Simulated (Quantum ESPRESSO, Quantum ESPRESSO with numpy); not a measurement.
## LuSb (invented, zincblende type): polar coupling, polarons and model mobilities

Aim: how strongly do carriers in LuSb (invented, zincblende type) couple to the lattice, and what mobility can be expected? The cell was relaxed beforehand at this level; its volume lies 29.9 % under that of the starting entry.

Calculated with Quantum ESPRESSO 7.5; DFT PBEsol, scalar-relativistic, plane waves, PseudoDojo stringent norm-conserving pseudopotentials.

**1. Starting point**

Symmetry: F-43m, No. 216, cubic system. The conventional cell has a = 6.748 Å, b = 6.748 Å, c = 6.748 Å, α = 90.00°, β = 90.00°, γ = 90.00°. Nearest to Lu lie 4 Sb at 2.92 Å. Sb has 4 Lu at 2.92 Å nearest. Farther neighbours are not listed.

**2. Ground state**

The self-consistent density of the unstrained cell, on which its band runs build.

Input file scf.in:

```
&CONTROL
  calculation = 'scf'
  prefix      = 'x'
  outdir      = './tmp'
  pseudo_dir  = './pseudo'
  tprnfor     = .true.
  tstress     = .true.
/
&SYSTEM
  ibrav       = 0
  nat         = 2
  ntyp        = 2
  ecutwfc     = 100.0
  occupations = 'fixed'
  nbnd        = 26
/
&ELECTRONS
  conv_thr         = 1.0d-12
  mixing_beta      = 0.7
  electron_maxstep = 100
/
ATOMIC_SPECIES
 Lu    174.9668  Lu.upf
 Sb    121.7600  Sb.upf
CELL_PARAMETERS angstrom
     0.000000000    3.374070134    3.374070134
     3.374070134    0.000000000    3.374070134
     3.374070134    3.374070134    0.000000000
ATOMIC_POSITIONS crystal
 Lu     0.000000000   0.000000000   0.000000000
 Sb     0.250000000   0.250000000   0.250000000
K_POINTS automatic
 6 6 6 0 0 0
```

Command:

```
$ OMP_NUM_THREADS=1 mpirun -n 4 pw.x -nk 4 -in scf.in > scf.out
```

The log of the run:

```text
Program PWSCF v.7.5

     This program is part of the open-source Quantum ESPRESSO suite
     for quantum simulation of materials; please cite
         "P. Giannozzi et al., J. Phys.:Condens. Matter 21 395502 (2009);
         "P. Giannozzi et al., J. Phys.:Condens. Matter 29 465901 (2017);
         "P. Giannozzi et al., J. Chem. Phys. 152 154105 (2020);
     in publications or presentations arising from this work. More details at

     Message from routine setup:
[...]
Total force =     0.000000     Total SCF correction =     0.000000

     Computing stress (Cartesian axis) and pressure

          total   stress  (Ry/bohr**3)                   (kbar)     P=       -0.21
  -0.00000141   0.00000000  -0.00000000           -0.21        0.00       -0.00
   0.00000000  -0.00000141  -0.00000000            0.00       -0.21       -0.00
  -0.00000000   0.00000000  -0.00000141           -0.00        0.00       -0.21

     Writing all to output data dir ./tmp/x.save/ :
     XML data file, charge density, pseudopotentials, collected wavefunctions

   JOB DONE.
[key lines of the parts left out:]
!    total energy              =    -998.48812693 Ry
convergence has been achieved in  11 iterations
```

Wall time 26 s (4 MPI ranks of Arm Neoverse V1, shared host); peak memory 0.14 GiB; 1.7 min of CPU time.

This step gave:

| Item | Value |
| --- | --- |
| free energy | -13585.1230 eV |
| energy per atom | -6792.5615 eV |
| volume per atom | 38.41 Å³ |
| pressure | -0.021 GPa |
| gap on the ground-state mesh | 1.454 eV |

At this level the gap is 1.45 eV on the k-mesh of the self-consistent run, which can miss the band edges.

**3. Effective masses**

Central differences along 13 directions give the curvature at each extremum. Two step lengths are used, which the caption names.

Input file bands.in:

```
&CONTROL
  verbosity = 'high'
  calculation = 'bands'
  prefix      = 'x'
  outdir      = './tmp'
  pseudo_dir  = './pseudo'
/
&SYSTEM
  nbnd = 32
  ibrav       = 0
  nat         = 2
  ntyp        = 2
  ecutwfc     = 100.0
  occupations = 'fixed'
/
&ELECTRONS
  diago_full_acc = .true.
  diago_thr_init = 1.0d-9
  conv_thr         = 1.0d-12
  mixing_beta      = 0.7
  electron_maxstep = 100
/
ATOMIC_SPECIES
 Lu    174.9668  Lu.upf
 Sb    121.7600  Sb.upf
CELL_PARAMETERS angstrom
     0.000000000    3.374070134    3.374070134
     3.374070134    0.000000000    3.374070134
     3.374070134    3.374070134    0.000000000
ATOMIC_POSITIONS crystal
 Lu     0.000000000   0.000000000   0.000000000
 Sb     0.250000000   0.250000000   0.250000000
K_POINTS crystal
 106
   0.000000000 -0.500000000 -0.500000000 1
   0.000000000 -0.478520002 -0.478520002 1
   0.021479998 -0.500000000 -0.478520002 1
   0.021479998 -0.478520002 -0.500000000 1
   0.015188652 -0.484811348 -0.469622696 1
  -0.015188652 -0.484811348 -0.500000000 1
   0.015188652 -0.469622696 -0.484811348 1
  -0.015188652 -0.500000000 -0.484811348 1
      [... 98 more points cut here ...]
```

Command:

```
$ OMP_NUM_THREADS=1 mpirun -n 4 pw.x -nk 4 -in bands.in > bands.out
```

The log of the run:

```text
[banner, memory and clock lines left out]
Program PWSCF v.7.5

     Atomic positions and unit cell read from directory:
     ./tmp/x.save/

     Message from routine setup:
     using ibrav=0 with symmetry is DISCOURAGED, use correct ibrav instead

     G-vector sticks info

     bravais-lattice index     =            0
     lattice parameter (alat)  =       9.0171  a.u.
     unit-cell volume          =     518.4286 (a.u.)^3
     number of atoms/cell      =            2
     number of atomic types    =            2
     number of electrons       =        48.00
[...]
k =-0.6767-0.0000 0.0000 (  8760 PWs)   bands (ev):

[...]
k =-0.7071 0.0304 0.0000 (  8756 PWs)   bands (ev):

[...]
k =-0.7071 0.0000 0.0304 (  8756 PWs)   bands (ev):

[...]
[... levels at further points cut ...]
          k =-0.6720-0.0351-0.0351 (  8771 PWs)   bands (ev):

[...]
3.5813   3.5835   3.5853   3.5855   3.5930   5.7297   7.9619   8.0204
     9.5009  10.5263  11.8708  12.1083  12.1369  15.8429  16.1554  18.0124

     XML data file, pseudopotentials, collected wavefunctions
```

Elapsed: 60 s, on 4 MPI ranks; peak memory 0.09 GiB; 4 min of CPU time.

Numbers from this step:

```
gap                             : 1.454 eV
least direct gap at the extrema : 1.454 eV
```

Principal masses from central differences at 0.008 and 0.03 1/Å; none where several bands meet, where no mass tensor could be fitted or where the gap at the point is too small for a parabola; 0.04 and 0.08 1/Å away from Γ, extrapolated to zero step, since the plane-wave count jumps with k. Band extrema:

```tsv
band	point	k1	k2	k3	valleys in the zone	degeneracy	E - E_VBM (eV)	direct gap there (eV)	m1 (m_e)	m2 (m_e)	m3 (m_e)	DOS mass of one valley (m_e)	conductivity mass (m_e)	non-parabolicity (1/eV)
conduction	X	0	0.5	0.5	3	1	1.454	1.454	1.18	1.18	1.28	1.21	1.21	-
valence	X	0	0.5	0.5	3	2	0	1.454	-	-	-	-	-	-
```

The refined gap is 1.454 eV, within a few meV of the value on the ground-state mesh. Spin–orbit coupling is left out, and with these heavy atoms it can move the edges and change the masses.

**4. Deformation potentials**

Levels of different cells share no zero. Differences between bands need none; single edges are taken against the potential at the nuclei and a deep semicore band.

This step: DFT PBEsol, scalar-relativistic, plane waves, PseudoDojo stringent norm-conserving pseudopotentials (Quantum ESPRESSO with numpy post-processing).

Numbers from this step:

```
bulk modulus                            : 41.2 GPa
conduction volume potential             : 1.208 eV, from the deepest semicore band
valence volume potential                : -0.175 eV, from the deepest semicore band
C11                                     : 43.5 GPa
C12                                     : 40 GPa
C44                                     : 6 GPa
Ξu of the X valleys                     : -1.726 eV, Herring-Vogt Xi_u of that conduction valley
effective acoustic potentials           : 2.03 eV, electrons, as the scattering model takes them: the volume part, with a shear part where a uniaxial potential or b and d were obtained; below cubic symmetry the r.m.s. over the strain directions that were run, each counted once
volume deformation potential of the gap : 1.383 eV, dE_gap/dlnV
pressure coefficient of the gap         : -33.6 meV/GPa
```

Central differences at +-0.01; hydro per unit volume strain; trig: xy = yz = xz; mean over a degenerate set; potential at the nuclei: smooth potential under a Gaussian of 0.2 Å, mean over atoms; neither reference gives absolute potentials. Deformation, by row:

```tsv
strain	band	point	kx (Å⁻¹)	ky (Å⁻¹)	kz (Å⁻¹)	dE/d(strain), from the electrostatic potential at the nuclei (eV)	the same from the deepest semicore band (eV)	lowest branch less the mean (eV)	highest branch less the mean (eV)
hydro	conduction	X	-0.931	0	0	2.652	1.208	-	-
hydro	valence	X	-0.931	0	0	1.269	-0.175	0	0
zz	conduction	X	-0.931	0	0	3.23	1.784	-	-
zz	conduction	X	0	0	-0.931	1.504	0.058	-	-
zz	valence	X	-0.931	0	0	-0.069	-1.515	-0.61	0.61
zz	valence	X	0	0	-0.931	3.961	2.515	0	0
trig	conduction	X	-0.931	0	0	-0.02	-0.017	-	-
trig	valence	X	-0.931	0	0	0.02	0.023	-6.788	6.788
```

One per cent more volume, by uniform scaling, moves the gap of 1.45 eV by +14 meV.

**5. Zone-centre phonons and dielectric response**

The response to fields and displacements at Γ gives ε∞, the Born charges and the optical modes.

This step: DFT PBEsol, scalar-relativistic, plane waves, PseudoDojo stringent norm-conserving pseudopotentials (Quantum ESPRESSO 7.5).

Input file ph.in:

```
phonons
&INPUTPH
  prefix = 'x'
  outdir = './tmp'
  fildyn = 'g.dyn'
  tr2_ph = 1.0d-16
  epsil  = .true.
/
0.000000000 0.000000000 0.000000000
```

scf.in is that of step 2.

Command:

```
$ OMP_NUM_THREADS=1 mpirun -n 4 ph.x -nk 4 -in ph.in > ph.out
```

The log of the run:

```text
[banner, memory and clock lines left out]
Program PHONON v.7.5

     ./tmp/x.save/

     IMPORTANT: XC functional enforced from input :
     Exchange-correlation= PBESOL
                           (   1   4  10   8   0   0   0)
     Any further DFT definition will be discarded
     Please, verify this is what you really want

     G-vector sticks info

     Reading collected, re-writing distributed wavefunctions in ./tmp/

     Number and degeneracy of irreps per q-point
       N         xq(1)         xq(2)         xq(3)   N irreps
[...]
freq (    1) =      -0.473703 [THz] =     -15.801021 [cm-1]
     freq (    2) =      -0.473703 [THz] =     -15.801021 [cm-1]
     freq (    3) =      -0.473703 [THz] =     -15.801021 [cm-1]
     freq (    4) =       4.424240 [THz] =     147.576758 [cm-1]
     freq (    5) =       4.424240 [THz] =     147.576758 [cm-1]
     freq (    6) =       4.424240 [THz] =     147.576758 [cm-1]
 **************************************************************************

     Mode symmetry, T_d (-43m)  point group:

     freq (   1-   3) =        -15.8  [cm-1]   --> T_2  G_15 P_4   I+R
     freq (   4-   6) =        147.6  [cm-1]   --> T_2  G_15 P_4   I+R
```

It took 16 min on 4 MPI ranks; peak memory 0.3 GiB.

Numbers from this step:

* Γ frequencies: -15.8, -15.8, -15.8, 147.6, 147.6, 147.6 cm⁻¹ (negative: imaginary), no sum rule, no LO-TO term
* Γ symmetry: T_2 G_15 P_4 I+R, T_2 G_15 P_4 I+R, T_2 G_15 P_4 I+R, T_2 G_15 P_4 I+R, T_2 G_15 P_4 I+R, T_2 G_15 P_4 I+R

ε∞:

```
8.04 0.00 0.00
0.00 8.04 0.00
0.00 0.00 8.04
```

Born charge (rows field, columns displacement), before the sum rule (e), principal values of the symmetric part by kind of site:

```tsv
atom	atoms with these values	low	middle	high	mean
Lu1	1	2.62	2.62	2.62	2.62
Sb2	1	-2.64	-2.64	-2.64	-2.64
```

In full for Lu1:

```
2.62 0.00 0.00
0.00 2.62 0.00
0.00 0.00 2.62
```

Normalised displacements of the dynamical-matrix file; no sum rule. The modes at Γ (shares of kinetic energy by element, %) (negative means imaginary):

```tsv
mode	frequency (cm⁻¹)	symmetry	Lu %	Sb %
1	-15.8	T_2 G_15 P_4 I+R	59	41
2	-15.8	T_2 G_15 P_4 I+R	59	41
3	-15.8	T_2 G_15 P_4 I+R	59	41
4	147.6	T_2 G_15 P_4 I+R	41	59
5	147.6	T_2 G_15 P_4 I+R	41	59
6	147.6	T_2 G_15 P_4 I+R	41	59
```

Displacements in mode 3 (-15.8 cm⁻¹), the largest set to 1:
```
Lu1 -0.28  1.00 -0.57
Sb2 -0.28  1.00 -0.57
```

Displacements in mode 5 (147.6 cm⁻¹), the largest set to 1:
```
Lu1  0.00  0.00 -0.70
Sb2  0.00  0.00  1.00
```

The three lowest modes stand at up to 16 cm⁻¹ in size, where pure translations would give zero.

**6. Modes, infrared intensities and the static constant**

The dynamical matrix is diagonalised with the sum rule, and the modes' dipoles give the ionic part of the static constant.

Input file dynmat.in:

```
&INPUT
  fildyn = 'g.dyn'
  asr    = 'simple'
  fileig = 'dynmat.eig'
  lperm  = .true.
/
```

Command:

```
$ dynmat.x -in dynmat.in > dynmat.out
```

The log of the run:

```text
[banner, memory and clock lines left out]
Program DYNMAT v.7.5

     Reading Dynamical Matrix from file g.dyn
     ...Force constants read
     ...epsilon and Z* read
     A direction for q was not specified:TO-LO splitting will be absent

     Polarizability (A^3 units)
     multiply by 0.298745 for Clausius-Mossotti correction
        43.050621   -0.000000    0.000000
         0.000000   43.050621   -0.000000
         0.000000    0.000000   43.050621

     IR activities are in (D/A)^2/amu units

# mode   [cm-1]    [THz]      IR
    1     -0.00   -0.0000    0.0000
    2     -0.00   -0.0000    0.0000
    3     -0.00   -0.0000    0.0000
    4    148.43    4.4499    2.2229
    5    148.43    4.4499    2.2229
    6    148.43    4.4499    2.2229

Electronic dielectric permittivity tensor (relative, adimensional)
[...]
... with zone-center polar mode contributions
[...]
0.000000   10.842987    0.000000
         0.000000    0.000000   10.842987
```

It took 0.46 s on 1 thread; peak memory 0.3 GiB.

Numbers from this step:

- frequencies: 0, 0, 0, 148.4, 148.4, 148.4 cm⁻¹

Unit eigenvectors of the mass-weighted matrix after the sum rule; no LO-TO term. The modes at Γ (shares of kinetic energy by element, %):

```tsv
mode	frequency (cm⁻¹)	symmetry	Lu %	Sb %
1	0.0	T_2 G_15 P_4 I+R	59	41
2	0.0	T_2 G_15 P_4 I+R	59	41
3	0.0	T_2 G_15 P_4 I+R	59	41
4	148.4	T_2 G_15 P_4 I+R	41	59
5	148.4	T_2 G_15 P_4 I+R	41	59
6	148.4	T_2 G_15 P_4 I+R	41	59
```

Displacements in mode 5 (148.4 cm⁻¹), the largest set to 1:
```
Lu1  0.00  0.00 -0.70
Sb2  0.00  0.00  1.00
```

Each mode apart, no LO-TO term. Lines of the infrared spectrum (strongest = 100):

```tsv
position (cm⁻¹)	lines merged	label	IR intensity, relative
148	3	T_2 G_15 P_4 I+R	100
```

ε₀ (ions relaxed, fixed cell):

```
10.84  0.00  0.00
 0.00 10.84  0.00
 0.00  0.00 10.84
```

The highest mode in this list at Γ, 148.4 cm⁻¹, has its largest share on Sb (59 % of the kinetic energy). The infrared spectrum is led by the line at 148 cm⁻¹ (T_2 G_15 P_4 I+R).

**7. Zone-centre modes with the field of longitudinal waves**

Input file dynmat.in:

```
&INPUT
  fildyn = 'g.dyn'
  asr    = 'simple'
  fileig = 'dynmat.eig'
  q(1)   = 1.0
  q(2)   = 0.0
  q(3)   = 0.0
/
```

Command:

```
$ dynmat.x -in dynmat.in > dynmat.out
```

The log of the run:

```text
[banner, memory and clock lines left out]
Program DYNMAT v.7.5

     Reading Dynamical Matrix from file g.dyn
     ...Force constants read
     ...epsilon and Z* read

     Polarizability (A^3 units)
     multiply by 0.298745 for Clausius-Mossotti correction
        43.050621   -0.000000    0.000000
         0.000000   43.050621   -0.000000
         0.000000    0.000000   43.050621

     IR activities are in (D/A)^2/amu units

# mode   [cm-1]    [THz]      IR
    1     -0.00   -0.0000    0.0000
    2     -0.00   -0.0000    0.0000
    3     -0.00   -0.0000    0.0000
    4    148.43    4.4499    2.2229
    5    148.43    4.4499    2.2229
    6    172.35    5.1671    2.2229
```

The job ended after 0.45 s (1 thread; peak memory 0.3 GiB).

Numbers from this step:

```yaml
frequencies: 0, 0, 0, 148.4, 148.4, 172.3 cm⁻¹
```

**8. Polaron and mobility models**

The masses and dielectric data now enter closed formulas: Feynman's polaron for polar coupling, and, with the potentials and the stiffness, relaxation times for acoustic, polar and impurity scattering.

This step: DFT PBEsol, scalar-relativistic, plane waves, PseudoDojo stringent norm-conserving pseudopotentials (Quantum ESPRESSO with numpy post-processing).

This step gave:

```yaml
froehlich_estimate_of_the_gap_shift: -48.2 meV, zero-point, weak-coupling estimate
```

Parabolic valleys; elastic rates added, polar scattering with in-scattering (Rode's ladder). Electrons at 300 K, model:

```tsv
n = N_ionised (cm^-3)	mobility (cm²/Vs)	|S| (uV/K)	conductivity (S/cm)	power factor (uW/cm K²)
1.00e15	34.8	1206	0.00558	0.00811
1.00e16	34.6	1008	0.0555	0.0563
1.00e17	33.5	813	0.536	0.354
1.00e18	29.5	627	4.72	1.86
1.00e19	23.1	442	37	7.23
1.00e20	20.1	239	322	18.5
```

Isotropic Froehlich model, one effective LO mode; binding, v, w, mass and radius near 0 K, while the mobility takes v and w at 300 K. Polarons, by row:

```tsv
carrier	Froehlich alpha	alpha hw (meV)	Feynman binding energy (meV)	v	w	model mass v²/w² (band masses)	radius (Å)	Hellwarth mobility at 300 K (cm²/Vs)
electron	0.891	19	19.3	3.05	2.83	1.16	32.7	31.3
hole	1.37	29.2	29.8	3.11	2.76	1.26	17.1	8.48
```

300 K, model. Table of mobility, electron, mobility by carriers:

```tsv
carriers (cm^-3)	mobility, electron, mobility (cm²/Vs)
1.0e15	34.8
1.0e16	34.6
1.0e17	33.5
1.0e18	29.5
1.0e19	23.1
1.0e20	20.1
```

Models at n = N_ionised = 1e16 cm^-3; no intervalley or optical deformation scattering. Electron mobility against temperature; values in cm²/Vs:

```tsv
temperature (K)	Hellwarth polaron	acoustic	polar optical	impurity	total
100	110	2240	271	5360	205
150	59.6	1220	99.4	8760	86.9
200	43.6	793	60.7	12500	54.9
300	31.3	432	38.4	20800	34.6
400	25.8	280	30.8	30100	27.1
500	22.6	201	26.8	40100	22.8
700	18.8	121	22.3	62200	17.9
```

Models at n = N_ionised = 1e16 cm^-3; no intervalley or optical deformation scattering. Hole mobility, Hellwarth polaron against temperature:

```tsv
temperature (K)	hole mobility, Hellwarth polaron (cm²/Vs)
100	29.2
150	15.8
200	11.7
300	8.48
400	7.07
500	6.24
700	5.24
```

Formulas: α = (e²/4πε₀ħ)(1/ε∞ − 1/ε₀)√(m/2ħω) with the density-of-states mass of one valley; Feynman's variational v and w at temperature (Ōsaka), with Hellwarth's mobility on the conductivity mass; acoustic rate ∝ D² kT g(E)/C; Brooks–Herring impurities; elastic rates added at each energy, and the polar term solved with its in-scattering on Rode's ladder of energies E ± ħω; hydrogenic level 13.6 eV · m/ε₀² on the conductivity mass. The relaxation-time rows were computed again from the same inputs, since a first pass had left out the in-scattering and read low.

The models took:

| Quantity | Value |
| --- | --- |
| masses from | DFT PBEsol, scalar-relativistic, plane waves, PseudoDojo stringent norm-conserving pseudopotentials  |
| coupling from | DFT PBEsol, scalar-relativistic, plane waves, PseudoDojo stringent norm-conserving pseudopotentials  |
| ε∞ | 8.042  |
| ε static | 10.84  |
| LO energy | 21.37 meV, effective (Hellwarth-Biaggio B) |
| longitudinal modulus | 46.9 GPa |
| potential reference | deepest semicore band  |
| electron DOS mass | 1.21 m_e, one valley and band |
| electron conductivity mass | 1.21 m_e |
| electron valleys or bands | 3  |
| electron deformation potential | 2.03 eV (0.5 at least) |
| hole DOS mass | 2.84 m_e, one valley and band |
| hole conductivity mass | 2.68 m_e |
| hole valleys or bands | 6  |

**9. Summary of results**

| Quantity | Value |
| --- | --- |
| electron polaron | α = 0.891, binding 19.3 meV, Hellwarth mobility (polar modes) 31.3 cm²/Vs at 300 K |
| hole polaron | α = 1.37, binding 29.8 meV, Hellwarth mobility (polar modes) 8.48 cm²/Vs at 300 K |
| electron mobility, model, 300 K, 1e17 cm⁻³ | 33.5 cm²/Vs |
| Fröhlich estimate of the gap shift | -48.2 meV, zero-point, weak-coupling estimate |

**Reading.** The relaxation-time mobilities include in-scattering, computed again from the inputs after a first pass without it. The electron couples weakly to the polar modes (α under 1), and a band picture holds. The hole couples with intermediate strength, and forms a large polaron of raised mass. No relaxation-time mobility is given for the hole: the acoustic potential that the model takes is near zero in the volume part and holds no shear part. The continuum model cannot tell whether a carrier traps itself on a few atoms, as holes do in many halides and oxides. Two models stand side by side: the polaron model dresses the carrier and counts polar modes alone, while the relaxation-time model keeps the bare mass and adds acoustic and impurity scattering, so their mobilities need not agree. Hellwarth's formula also reads low where kT is well under the phonon energy, by about 3kT/2ħω. For electrons at 300 K and 1e16 cm⁻³ the polar optical scattering limits the model's mobility. These are closed-form models on parabolic, isotropic bands, good for trends. They leave out intervalley, optical deformation and piezoelectric scattering, so where polar coupling is weak the mobilities can be several times too high, for holes up to ten times. Semilocal functionals usually give gaps that are too small, and light masses that are too light along with them. Spin–orbit coupling is left out, which can shift and split bands of the heavier elements. The structure was built on a prototype and is not known to exist; its stability against other structures was not tested.

[Launcher and loader lines and one remark on files are left out of these logs.]

[Logs are printed without paths, hosts, clocks, repeated set-up lines and the standing remarks that a program may print on its own settings, such as how far it seeks lower states.]

[Hosts, paths, dates, database ids (printed as entryN), source tags and the programs' standing remarks are cut or masked in the printed files.]
